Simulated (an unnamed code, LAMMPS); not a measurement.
# Glassy 40SiO2-28Al2O3-16Li2O-16SrO (mol %) (85 atoms) in motion, part 4 of 4

How do the atoms of glassy 40SiO2-28Al2O3-16Li2O-16SrO (mol %) (85 atoms) move, and what local order do they keep?

unnamed code; Kohn-Sham DFT, revPBE, PAW (set soft_2), plane waves.

The cell: 10 Si, 14 Al, 8 Li, 4 Sr and 49 O. The quench rate of 6 K/ps far exceeds what a furnace or splat quench reaches. The network of bonds at the start is that of the classical potential that made the cell. Only the Γ point is sampled, in a cell whose shortest periodic width is 10 Å.

So far, density (g/cm³): step 4 (local order late in the run) 2.79.

### Step 6. A changed input

The input is spoilt on purpose; the run shows how that looks.

Contents of input.yaml:

```yaml
crystal:
  lattice:
    - [10.3272, 0.0, 0.0]
    - [0.0, 10.3272, 0.0]
    - [0.0, 0.0, 10.3272]
  atoms:
    [... the 85 atom lines of step 5 ...]
kpoints:
  mp_grid: { grid: [1, 1, 1] }
hamiltonian:
  xc: revpbe
scf:
  occupations: { method: gaussian, width: 5.0 }
  max_iter: 100
output:
  forces: true
```

Started as:

```console
$ dft run input.yaml --threads 4 --pin off --max-ram 8192MiB --backend cpu --events-out ev --progress --plain --runs-dir out
```

Numbers of over 12 decimals in the logs are rounded to 6 here.

The log of the run:

```text
band count auto-derived: 575 (N_el = 440.0; filled up to band 220; 305 by the electrons, moments and atoms)
[...]
Crystal: 85 atoms, lattice volume = 1101.407 Å³
Basis set: ecut = 420 eV, 21559 PW (Γ), exchange–correlation on 144×144×144 points (8 copies of the dense FFT grid, shifted against one another)
Bands: 575, of which v1, the nominal top of the filled ones, is band 220 counted from 1 (219 counted from 0)
Symmetry: 1 space group operations
[...]
k-points: 1
[...]
SCF iter   1: F=—  HF=-57807.738396 eV  |F-HF|=—  |Δ(HF+E_count)|=         —  Δρ=3.43e-2  dr2=3.23e1  ethr=1.77e-3  ⟨swp⟩=12.0  Hψ=3907  notcnv=0
[...]
SCF iter   8: F=-57802.927392 eV  HF=-57802.927392 eV  |F-HF|=1.85e-8  |Δ(HF+E_count)|=   1.49e-6  Δρ=5.25e-6  dr2=4.22e-7  ethr=2.27e-10  ⟨swp⟩=4.0  Hψ=1391  notcnv=0
SCF 1 converged in 8 iterations: F = -57802.927392 eV  dr2 = 4.22e-7
[...]
SCF converged after 8 iterations
Free energy (F): -57802.927392 eV
[...]
Internal energy: -57608.239836 eV  (E = F + TS)
E sigma→0 (E₀):  -57705.583614 eV
Entropy (-TS):   -194.687556 eV (-2290.442 meV/atom)
Fermi energy:    6.604265 eV
[...]
--- Forces (eV/Å), atoms counted from 1 ---
  atom   1  Si    -1.31617447    -0.09095603     0.40989286
  atom   2  Si     0.91594669    -1.09726460    -0.16006920
  atom   3  Si     0.68421668     0.72682770    -1.24233488
  atom   4  Si    -0.37359483     1.22457401     1.03555683
  atom   5  Si     0.39403445    -0.81847341     1.46416061
  atom   6  Si    -0.15010675    -1.68038309    -0.36838279
  atom   7  Si     2.17133734     0.01289399    -0.28312773
  atom   8  Si    -0.29750936     0.61015866     0.79580413
  atom   9  Si     1.27643979    -0.60784358     0.36503717
  atom  10  Si     0.63111894    -1.24078648     0.42300919
  atom  11  Al    -0.45945113     0.80323077     0.04512856
  atom  12  Al    -0.24470307    -0.71440771     0.01659311
  atom  13  Al    -0.14277728     0.40061431     0.03327211
  atom  14  Al     0.17695840     0.03680919    -0.16339329
[...]
atom  84  O     -0.09930916     0.45191674    -1.11666834
  atom  85  O     -1.33018118    -0.40135999     0.01246753
  max |Σ_I F_I| component: 2.20e-4 eV/Å
```

The job ended after 19 s (4 threads of Arm Neoverse V2, shared host; peak memory 1.9 GiB).

The SCF closed, but on a changed input, so its numbers are not taken as the system's.

The fault in the input: a smearing of electronvolts (scf.occupations = {"method": "gaussian", "width": 5.0}). The fix is to set scf.occupations back to {"method": "fermi_dirac", "width": 0.025}.

Against the single point at the last frame:

| Item | Value |
| --- | --- |
| r.m.s. difference of force components | 513.1 meV/Å |
| longest difference of force vectors | 1686 meV/Å |
| force difference over r.m.s. force | 68.31 % |

### Step 7. Another setting: hamiltonian.dispersion = "d4"

Changed here: hamiltonian.dispersion = "d4".

This step: Kohn-Sham DFT, revPBE+D4, PAW (set soft_2), plane waves (unnamed code).

input.yaml, the sections that differ from step 6:

```yaml
hamiltonian:
  xc: revpbe
  dispersion: d4
scf:
  occupations: { method: fermi_dirac, width: 0.025 }
output:
  forces: true
  stress: true
  populations: true
  dos:
    method: { smearing: { sigma: 0.08 } }
    de: 0.1
    projected: { site_lists: { Al: [Al], Li: [Li], O: [O], Si: [Si], Sr: [Sr] } }
  eigenvalues: true
# crystal, kpoints: as in step 6
```

The log of the run:

```text
[...]
Crystal: 85 atoms, lattice volume = 1101.407 Å³
Basis set: ecut = 420 eV, 21559 PW (Γ), exchange–correlation on 144×144×144 points (8 copies of the dense FFT grid, shifted against one another)
Bands: 305, of which v1, the nominal top of the filled ones, is band 220 counted from 1 (219 counted from 0)
Symmetry: 1 space group operations
[...]
k-points: 1
[...]
SCF iter   1: F=—  HF=-57775.824861 eV  |F-HF|=—  |Δ(HF+E_count)|=         —  Δρ=3.62e-3  dr2=1.61e-1  ethr=1.77e-3  ⟨swp⟩=7.0  Hψ=1553  notcnv=0  defer=53
[...]
SCF iter  10: F=-57775.826508 eV  HF=-57775.826508 eV  |F-HF|=1.10e-8  |Δ(HF+E_count)|=   8.10e-8  Δρ=1.72e-6  dr2=2.95e-8  ethr=2.27e-11  ⟨swp⟩=15.0  Hψ=1778  notcnv=0
WARN: dispersion: an atom stands within reach of a switch of its C6 between two reference coordination numbers of its element: through that C6 alone, e_disp changes by 0.025 eV or more while the distances to its neighbours run over a stretch of 0.05 Å that contains this geometry (sites counted from 0 in the run's list of atoms or, [...]
SCF 1 converged in 10 iterations: F = -57775.826508 eV  dr2 = 2.95e-8
[...]
SCF converged after 10 iterations
Free energy (F): -57775.826508 eV
[...]
Internal energy: -57775.826508 eV  (E = F + TS)
E sigma→0 (E₀):  -57775.826508 eV
Fermi energy:    5.824470 eV
[...]
--- Forces (eV/Å), atoms counted from 1 ---
  atom   1  Si    -1.95522361     0.33633428     0.33317524
  atom   2  Si     0.81955757    -0.32814415    -0.51567193
  atom   3  Si     0.35319701     1.47730954    -1.41996785
  atom   4  Si    -1.27603019     0.77954566     0.74118660
  atom   5  Si    -0.66897075    -1.22182852     0.52263395
  atom   6  Si     0.65313251    -1.90388486    -1.34919899
  atom   7  Si     2.18214598    -0.50933480    -0.58460538
  atom   8  Si    -0.84769021    -0.21117437     1.95017184
  atom   9  Si     1.50639457    -1.43459569     0.78886204
  atom  10  Si    -0.02535547    -1.63861335    -0.16403538
  atom  11  Al     0.08139428     1.01450929     0.26066101
  atom  12  Al    -0.69522662    -0.00954921    -0.72128121
  atom  13  Al    -0.47290555     0.28183333    -0.25826578
  atom  14  Al     0.53391584    -0.71806330    -0.60592916
[...]
atom  84  O      0.03725842    -0.61167993     0.16793379
  atom  85  O     -0.23154171    -0.41457130     0.23668452
  max |Σ_I F_I| component: 1.46e-4 eV/Å
--- Stress (GPa, compression-positive) ---
       -0.810012      -1.498146      -1.436255
       -1.498149      -2.120693      -0.250213
       -1.436253      -0.250210      -3.082292
  P = ⅓ Tr σ = -2.0043 GPa (-20.043 kbar)
--- Band table (eV) ---
[...]
--- Löwdin populations: 85 sites ---
  site symbol       q [e]
     0     Si      2.3423
     1     Si      2.3621
     2     Si      2.4050
[...]
84      O      7.0049
  spilling = 0.011063 (of n_electrons = 440.000000)
```

Run time: 14 s. Hardware: 4 threads; peak memory 1.3 GiB; 53 s of CPU time.

The program notes that the dispersion model switches parameters near this geometry.

Geometry and reference: those of the single point at the last frame.

Forces differ from those of the single point at the last frame by 32 meV/Å r.m.s., 4.2 % of their size; the pressure by -4.3 GPa. The program warns that the dispersion model switches parameters near this geometry, so part of the change in forces and pressure may be an artefact.

### Step 8. Cost against change

Each row is set against the single point at the last frame (Kohn-Sham DFT, revPBE, PAW (set soft_2), plane waves; r.m.s. force component 0.751 eV/Å). Times are for 4 threads of Arm Neoverse V2, shared host. The reference's time includes ELF and grids, which some other runs skip.

```
                            run  Δ force, r.m.s. (meV/Å)  share of r.m.s. force (%)  Δ pressure (GPa)  Δ gap (eV)  cycles  time  host memory (GiB)
                      reference                        -                          -                 -           -      10  14 s                1.3
hamiltonian.dispersion = "d4" ‡                     31.9                       4.25             -4.26           0      10  14 s                1.3
```

‡ The program warns that the dispersion model switches parameters near this geometry, so part of these differences may be an artefact.

### Step 9. What came out

```
mean temperature, second half                    : 294.2 K
temperature swing, second half                   : 18.37 K
mean pressure, second half                       : 3.465 GPa
free energy per atom                             : -679.4009 eV/atom
pressure                                         : 2.256 GPa
r.m.s. force component                           : 0.7512 eV/Å
gap (highest filled to lowest empty level) : 4.002 eV
wall time of the 4 DFT runs                      : 18 min
```

In words: Over the second half of 200 fs the temperature averages 294 K with swings of 18 K r.m.s. The run spans 0.20 ps, too short for its means to be equilibrium values. 88 % of the oxygens bridge two formers (Si and Al) and 8 % are non-bridging; 4 % join three. Between filled and empty levels lie 4.00 eV (at Γ alone); a semilocal functional tends to put such gaps too low. In a disordered cell it changes from sample to sample, and tail or defect levels can set it.

What to keep in mind: The pressure of 2.3 GPa is that of one thermal frame at a volume set beforehand, without the kinetic term.

[Logs are printed without paths, hosts, clocks, repeated set-up lines and the standing remarks that a program may print on its own settings, such as how far it seeks lower states.]

[Hosts, paths, dates, database ids (printed as entryN), source tags and the programs' standing remarks are cut or masked in the printed files.]
